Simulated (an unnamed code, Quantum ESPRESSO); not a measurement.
# Mode couplings of AlAu in the L11 ordering in a second program, part 5 of 6

Each step names its level of theory.

So far, highest frequency, solved or plainly interpolated (cm⁻¹): step 4 (second program, linear response: Methfessel–Paxton smearing …) 304; step 6 (cutoff 408.171 eV) 304. The relaxed cell has a = 3.162, c = 12.045 Å (conventional setting).

The structure was built from a prototype and need not be the compound's stable phase.

## 7. Resistivity: Methfessel–Paxton smearing of 0.2 eV

A first run on coarse meshes.

This step: DFT PBE, scalar-relativistic, plane waves, PAW (unnamed code).

The input, input.yaml:

```yaml
crystal:
  lattice:
    - [3.8088469619, 1.5727054072, 1.5727054072]
    - [1.5727054072, 3.8088469619, 1.5727054072]
    - [1.5727054072, 1.5727054072, 3.8088469619]
  atoms:
    - { symbol: Al, position: [0.0, 0.0, 0.0] }
    - { symbol: Au, position: [0.5, 0.5, 0.5] }
kpoints:
  mp_grid: { grid: [6, 6, 6] }
hamiltonian:
  xc: pbe
scf:
  occupations: { method: methfessel_paxton, width: 0.2 }
output:
  eigenvalues: true
phonons:
  method: dfpt
  qmesh: [2, 2, 2]
  temperatures: { t_max: 1000, t_step: 50 }
  qpath:
    path:
      - [[0.0, 0.0, 0.0], [0.5, 0.5, 0.5], [0.79886853, 0.20113147, 0.5]]
      - [[0.5, -0.20113147, 0.20113147], [0.5, 0.0, 0.0], [0.0, 0.0, 0.0], [0.35056573, -0.35056573, 0.0]]
      - [[0.64943427, 0.0, 0.35056573], [0.5, 0.0, 0.5], [0.0, 0.0, 0.0]]
    npoints: 10
  electrical_resistivity:
    mesh: [12, 12, 12]
    temperatures: [20.0, 50.0, 77.0, 100.0, 150.0, 200.0, 300.0, 400.0, 600.0, 800.0]
  electron_occupations: "off"
```

Launch:

```bash
> dft run input.yaml --threads 4 --pin off --max-ram 8192MiB --backend cpu --events-out ev --progress --plain --runs-dir out
```

Numbers of over 12 decimals in the logs are rounded to 6 here.

Output:

```text
[...]
Crystal: 2 atoms, lattice volume = 34.774 Å³
Basis set: ecut = 420 eV, 673 PW (Γ), exchange–correlation on 60×60×60 points (8 copies of the dense FFT grid, shifted against one another)
Bands: 15, of which v1, the nominal top of the filled ones, is band 11 counted from 1 (10 counted from 0)
Symmetry: 12 space group operations
k-points: 32 of 216
[...]
SCF iter   1: F=—  HF=-13687.435874 eV  |F-HF|=—  |Δ(HF+E_count)|=         —  Δρ=3.45e-3  dr2=7.97e-3  ethr=1.77e-3  ⟨swp⟩=4.3  Hψ=2181  notcnv=0
[...]
SCF iter   9: F=-13687.434115 eV  HF=-13687.434115 eV  |F-HF|=9.09e-12  |Δ(HF+E_count)|=  5.46e-12  S|Δr|=    0.00e0  Δρ=2.95e-8  dr2=2.61e-13  ethr=1.00e-12  ⟨swp⟩=5.1  Hψ=1791  notcnv=0
SCF 1 converged in 9 iterations: F = -13687.434115 eV  dr2 = 2.61e-13
[...]
iter 1 solved again at ethr=6.97e-9 eV; its pass at ethr=3.10e-3 eV (dr2=1.53e-6 eV) is discarded
SCF iter   1: F=—  HF=-13687.434115 eV  |F-HF|=—  |Δ(HF+E_count)|=         —  Δρ=1.82e-7  dr2=7.57e-12  ethr=6.97e-9  ⟨swp⟩=3.7  Hψ=3688  notcnv=0
eigensolver tolerance schedule: the retry pair's looser diagonalisation over-reported the residual by 202587.98 of it (diagonalisation noise at 0.84 of the residual, at the tolerance the schedule requests for it); recorded, not acted on — ethr = c·dr2/N_el stays at c = 1.0e-1
[...]
SCF iter   2: F=-13687.434115 eV  HF=-13687.434115 eV  |F-HF|=1.82e-12  |Δ(HF+E_count)|=   1.82e-8  S|Δr|=    0.00e0  Δρ=7.94e-8  dr2=1.02e-12  ethr=1.00e-12  ⟨swp⟩=5.8  Hψ=1963  notcnv=0
SCF 2 converged in 2 iterations: F = -13687.434115 eV  dr2 = 1.02e-12
phonons: the bands overlap, so this run is a metal and interpolates without the dipole-dipole term. If the crystal is really an insulator or semiconductor, its LO-TO splitting is missing
NSCF: frozen V_eff on 32 k-points
[...]
DFPT response loops at q = (0, 0, 0) (fractional): preconditioner auto → Kerker (q_TF=auto, 2.528 Å⁻¹) (partly filled bands, converged f_vac=0.000); β = 1.00, the filter's whole step (`scf.mixing.beta` (0.50) is not read by the response loops under this deck's `scf.mixing.preconditioner`; to damp them name `kerker` or `kerker_dos`, under which they read `scf.mixing.beta`, and type it under 1.00, their step now; both keys bind the ground state too); Broyden in place of MSR1
[...]
SCF iter   1: F=—  HF=-13687.435874 eV  |F-HF|=—  |Δ(HF+E_count)|=         —  Δρ=3.45e-3  dr2=7.97e-3  ethr=1.77e-3  ⟨swp⟩=4.3  Hψ=2181  notcnv=0
[...]
SCF iter   9: F=-13687.434115 eV  HF=-13687.434115 eV  |F-HF|=5.46e-12  |Δ(HF+E_count)|=  5.46e-12  S|Δr|=    0.00e0  Δρ=2.99e-8  dr2=2.72e-13  ethr=1.00e-12  ⟨swp⟩=2.0  Hψ=940  notcnv=0
SCF 3 converged in 9 iterations: F = -13687.434115 eV  dr2 = 2.72e-13
[...]
SCF converged after 9 iterations
Stability not checked: this state was not tested for a lower state beside it, because cold or Methfessel-Paxton smearing, or corrected tetrahedra, fill the levels in a way that the test cannot read (fill_not_monotonic; see scf.lower_state_search)
Free energy (F): -13687.434115 eV
[...]
Internal energy: -13687.433913 eV  (E = F + TS)
E sigma→0 (E₀):  -13687.434065 eV
Entropy (-TS):   -0.000203 eV (-0.101 meV/atom)
Fermi energy:    13.728711 eV
[...]
--- Band table (eV; the first three rows and the last of 32) ---
  k-point 0: bands = [... 7 lower, 9.0638, 9.6227, 9.6227, 12.9401, 16.9096, 22.3890, 22.3890, 25.6717]
  k-point 1: bands = [... 7 lower, 9.0884, 9.3628, 9.5586, 13.7349, 17.4476, 19.3098, 21.7721, 23.3015]
  k-point 2: bands = [... 7 lower, 9.2476, 9.2483, 10.2567, 14.0130, 16.0291, 19.3337, 20.8297, 21.2300]
  k-point 31: bands = [... 7 lower, 9.0267, 9.0267, 9.7374, 9.7374, 22.4279, 23.3509, 23.3509, 23.9734]
--- Phonons (Γ-DFPT): 2 representative perturbations + reference (Σ response iterations 8) ---
  ASR residual: 5.531e-6 → 0.000e0 eV/Å²; symmetrization residual: 3.343e-7 eV/Å²
  ASR residual per site (eV/Å²): 5.53e-6 3.07e-6
  Γ frequencies (cm⁻¹): 0.00 0.00 0.00 141.16 141.16 233.17
--- Phonons (arbitrary-q DFPT): 4 irreducible q on the 2×2×2 mesh ---
  q = [0.0000, 0.0000, 0.0000] (star 1, of the zone-centre solve; hermiticity 2.44e-7, symmetrization 2.88e-12): -0.00 -0.00 0.00 141.16 141.16 233.17
  q = [0.0000, 0.0000, -0.5000] (star 3, 4 solved perturbations in 360 linear systems a pass and spin channel, the states on 112 of 216 k-point pairs; hermiticity 9.30e-9, symmetrization 2.38e-13): 59.18 67.73 97.56 159.49 214.84 260.93
[...]
q = [-0.5000, -0.5000, -0.5000] (star 1, 2 solved perturbations on 68 of 216 k-point pairs; hermiticity 2.73e-12, symmetrization 1.50e-12): 49.90 49.90 88.76 152.03 152.03 274.76
  sum rule: each row above includes the acoustic sum rule's correction from the zone centre's row sums; it moved no ω² by more than (0.37 cm⁻¹)²
  mesh force constants: q→R imaginary residual 3.78e-17; ASR residual 5.531e-6 → 0.000e0 eV/Å²; symmetrization residual 2.665e-15 eV/Å²
  interpolated dispersion: 73 rows × 6 modes
  density of states and harmonic sums: on the 24×24×24 q-mesh, interpolated from the force constants of a 2×2×2 supercell (no non-analytic term)
  largest difference from the sums on the solved wave vectors: F 8.76e-2 eV, S 1.20e-4 and C_V 3.23e-5 eV/K
  zero-point energy: 0.049008 eV/cell   skipped modes (ω ≤ 0): 3   left out of the sums: 3.62e-5 of the cell's modes: C_V's classical limit lies that fraction below 3 k_B per atom; for a crystal, a wire or a layer, F and S can be off by more, and a phonons.interpolated_qmesh denser along its periods is the remedy for the sampling
--- Electrical resistivity: potentials and phonons of a 2×2×2 supercell ---
  scattering by harmonic phonons alone, with no dipole-dipole term; scattering by other electrons, impurities, surfaces and spin disorder is left out, and so is spin–orbit coupling
  the resistivity is that of a variational response, whose dependence on the energy is improved iteratively
  at the Fermi level of each mesh (of a tensor a third of its trace):
           mesh   spin    states/(eV spin)  plasma energy (eV)         λ      λ_tr    ħω_log (meV)
       12×12×12                     0.3578              8.6239    0.5668    0.5704          10.864
          6×6×6                     0.3307              8.0723    0.5304    0.5534          10.944
          3×3×3                     1.0432              6.7009    1.0836    1.5529           9.049
  resistivity on the deck's mesh, µΩ·cm:
     T (K)       trace/3  mesh converged            xx            yy            zz    lowest order   relaxation time
     20.00     9.9722e-2              no     9.9722e-2     9.9722e-2     9.9722e-2       1.4118e-1         1.0094e-1
     50.00     8.3037e-1              no     8.3037e-1     8.3037e-1     8.3037e-1       9.0371e-1         7.7362e-1
     77.00      1.6559e0              no      1.6559e0      1.6559e0      1.6559e0        1.7474e0          1.5670e0
    100.00      2.4169e0              no      2.4169e0      2.4169e0      2.4169e0        2.5142e0          2.3191e0
    150.00      4.0889e0              no      4.0889e0      4.0889e0      4.0889e0        4.1933e0          3.9903e0
    200.00      5.7240e0              no      5.7240e0      5.7240e0      5.7240e0        5.8426e0          5.6255e0
    300.00      8.9101e0              no      8.9101e0      8.9101e0      8.9101e0        9.0721e0          8.8022e0
    400.00      1.2047e1              no      1.2047e1      1.2047e1      1.2047e1        1.2259e1          1.1922e1
    600.00      1.8290e1              no      1.8290e1      1.8290e1      1.8290e1        1.8608e1          1.8122e1
    800.00      2.4559e1              no      2.4559e1      2.4559e1      2.4559e1        2.4986e1          2.4340e1
  mean free path at 20 K (of a tensor a third of its trace): 1016 nm by what each carries, 812 by the Fermi surface alone
[...]
Hall coefficient in a weak field at 800 K (a third of the trace): (none: it, or that of a finer mesh, parts from a neighbouring mesh's by over half of the finer one's) (as a tensor it moves by 58.5 % between the two finest meshes); by each state's relaxation time: -8.091e-11 m³/C; by a constant relaxation time: -6.437e-11 m³/C
  the resistivity times a path that all electrons share, by the Fermi surface of the deck's mesh alone (a third of the trace): 7.955e-16 Ω·m²
  not converged in the mesh (λ; λ_tr; the resistivity at 20 K by 23.26 %; the resistivity at 50 K by 26.13 %; the resistivity at 77 K by 25.35 %; the resistivity at 100 K by 24.94 %; the resistivity at 150 K by 24.61 %; the resistivity at 200 K by 24.54 %; the resistivity at 300 K by 24.54 %; the resistivity at 400 K by 24.55 %; the resistivity at 600 K by 24.64 %; the resistivity at 800 K by 24.84 %): between neighb [...]
  vibrations of 8 cells: unjudged by the run; compare a larger repeat
  the changes of the potential over all sites missed a rigid shift's by 0.00 % (the site terms' by 0.02 %)
  between the force constants' wavevectors the phonons are obtained by Fourier interpolation alone: phonons.electron_occupations is off
```

It took 44 s on 4 threads of Arm Neoverse V2, shared host; peak memory 0.65 GiB; 2.7 min of CPU time.

In the SCF lines HF is the Harris–Foulkes energy and dr2 the Hartree energy of the density residual, in eV; the loop may stop once dr2 is under the threshold and the program's other checks hold. Hψ counts applications of the Hamiltonian.

Numbers from this step:

* zero point energy: 0.04901 eV/cell
* share of imaginary modes in the plain interpolation between solved wavevectors: 0
* highest frequency, solved or plainly interpolated: 274.8 cm⁻¹
* Debye temperature (second moment): 284 K
* resistivity at 300 K: 8.91 μΩ cm, mean of the axes
* coupling constant λ: 0.5668
* density of states at the Fermi level: 0.3578 states/eV a spin and cell
* log mean phonon energy ħω_log: 10.86 meV
* transport coupling constant λ_tr: 0.5704, 0.5704, 0.5704 (xx, yy, zz)
* Drude plasma energy: 8.624, 8.624, 8.624 eV (xx, yy, zz)
* resistivity times mean free path: 7.955, 7.955, 7.955 × 10⁻¹⁶ Ω m² (xx, yy, zz)
* second-moment phonon energy ħω₂: 16.68 meV, from the broadened α²F curve
* coupling λ by branch: 0.148, 0.128, 0.0647, 0.0497, 0.141, 0.0356 (branches by rank of frequency)

Solved on the 2×2×2 mesh alone; all other wavevectors are interpolated. The phonon branches at the labelled points (cm⁻¹):

```
     point  branch 1  branch 2  branch 3  branch 4  branch 5  branch 6
         Γ         0         0         0       141       141       233
   halfway        37        37        67       146       146       254
         T        50        50        89       152       152       275
   halfway        53        54        74       158       192       260
        H2        55        58        79       184       206       250
jump to H0        55        58        79       184       206       250
   halfway        60        61        91       180       206       256
         L        59        68        98       160       215       261
   halfway        46        55        73       149       180       246
         Γ         0         0         0       141       141       233
   halfway        34        63        82       158       187       246
        S0        53        63        78       188       203       250
jump to S2        53        63        78       188       203       250
   halfway        54        57        58       167       216       246
         F        44        50        58       156       220       244
   halfway        31        42        76       151       184       245
         Γ         0         0         0       141       141       233
```

The phonon branches as a text plot (rows in cm⁻¹; labels by their first letter):

```
    269 |    ******
    258 |   *      ***    ********              *
    246 |  *          ****        ***       **** *************
    235 |**                          *******                  ***
    223 |                                             ***
    212 |             **    *****                  ***   **
    200 |           **  ****     *            *****        *
    189 |          *    ***       *          *  ***         *
    177 |         *    *   *       *        *  *   *
    166 |       **  ***     **      *     **  *     **       *
    155 |    *******          ****** *   *  **        ******* *
    143 |****                       ********                 ****
    132 |
    120 |
    109 |
     97 |                   *****
     86 |    *****       ***     **          *****
     74 |   *     *******          *        *     **      ****
     63 |               *********** *     ** *************    *
     52 |  *  ************       ****     ***   ***********
     40 |   **                      *    *   ***      ******** *
     29 | **                         *   *  *               *** *
     17 |**                          ** ****                  **
      6 |*                            ***                       *
         Γ     T       H|H    L        Γ         S|S   F        Γ
```

The Eliashberg function α²F has structure finer than the step of the table below, so its rows give means over 1 meV, whole bins alone (the curve runs from 0.133 to 33.9 meV). Peaks (meV: height): α²F 7.1: 0.403, 25.7: 0.577, 31.3: 0.293; α²F tr 7.1: 0.469, 19.6: 0.241, 25.7: 0.476, 31.3: 0.255.

The Eliashberg function α²F by phonon energy; means over each step:

```csv
phonon energy (meV),α²F,α²F tr
1,4.3e-4,1.9e-4
2,0.00661,0.00378
3,0.0197,0.0155
4,0.0415,0.0402
5,0.0865,0.0979
6,0.214,0.254
7,0.342,0.391
8,0.196,0.208
9,0.103,0.127
10,0.0811,0.0962
11,0.0427,0.0483
12,0.00592,0.00683
13,0,0
14,0,0
15,0,0
16,0,0
17,2.7e-4,2.2e-4
18,0.0263,0.0230
19,0.123,0.125
20,0.201,0.194
21,0.167,0.143
22,0.171,0.143
23,0.185,0.155
24,0.197,0.163
25,0.446,0.363
26,0.533,0.434
27,0.184,0.144
28,4.7e-4,3.8e-4
29,0.00844,0.00708
30,0.0613,0.0576
31,0.242,0.221
32,0.185,0.141
33,0.0536,0.0370
```

The crystal's axes do not lie along x, y and z, so these columns mix them; the principal values at 300 K are 7.38, 9.68 and 9.68 μΩ cm. Resistivity, by row:

```
T (K)  ρ_xx (μΩ cm)     ρ_yy     ρ_zz  ρ by Ziman's lowest order, mean  ρ by relaxation times, mean  within 2 % of the coarser mesh
   20       0.09972  0.09972  0.09972                           0.1412                       0.1009                              no
   50        0.8304   0.8304   0.8304                           0.9037                       0.7736                              no
   77         1.656    1.656    1.656                            1.747                        1.567                              no
  100         2.417    2.417    2.417                            2.514                        2.319                              no
  150         4.089    4.089    4.089                            4.193                         3.99                              no
  200         5.724    5.724    5.724                            5.843                        5.625                              no
  300          8.91     8.91     8.91                            9.072                        8.802                              no
  400         12.05    12.05    12.05                            12.26                        11.92                              no
  600         18.29    18.29    18.29                            18.61                        18.12                              no
  800         24.56    24.56    24.56                            24.99                        24.34                              no
```

(Part 5 of 6 ends here.)

[Logs are printed without paths, hosts, clocks, repeated set-up lines and the standing remarks that a program may print on its own settings, such as how far it seeks lower states.]

[Hosts, paths, dates, database ids (printed as entryN), source tags and the programs' standing remarks are cut or masked in the printed files.]

[This study's Quantum ESPRESSO runs used version 7.5.]
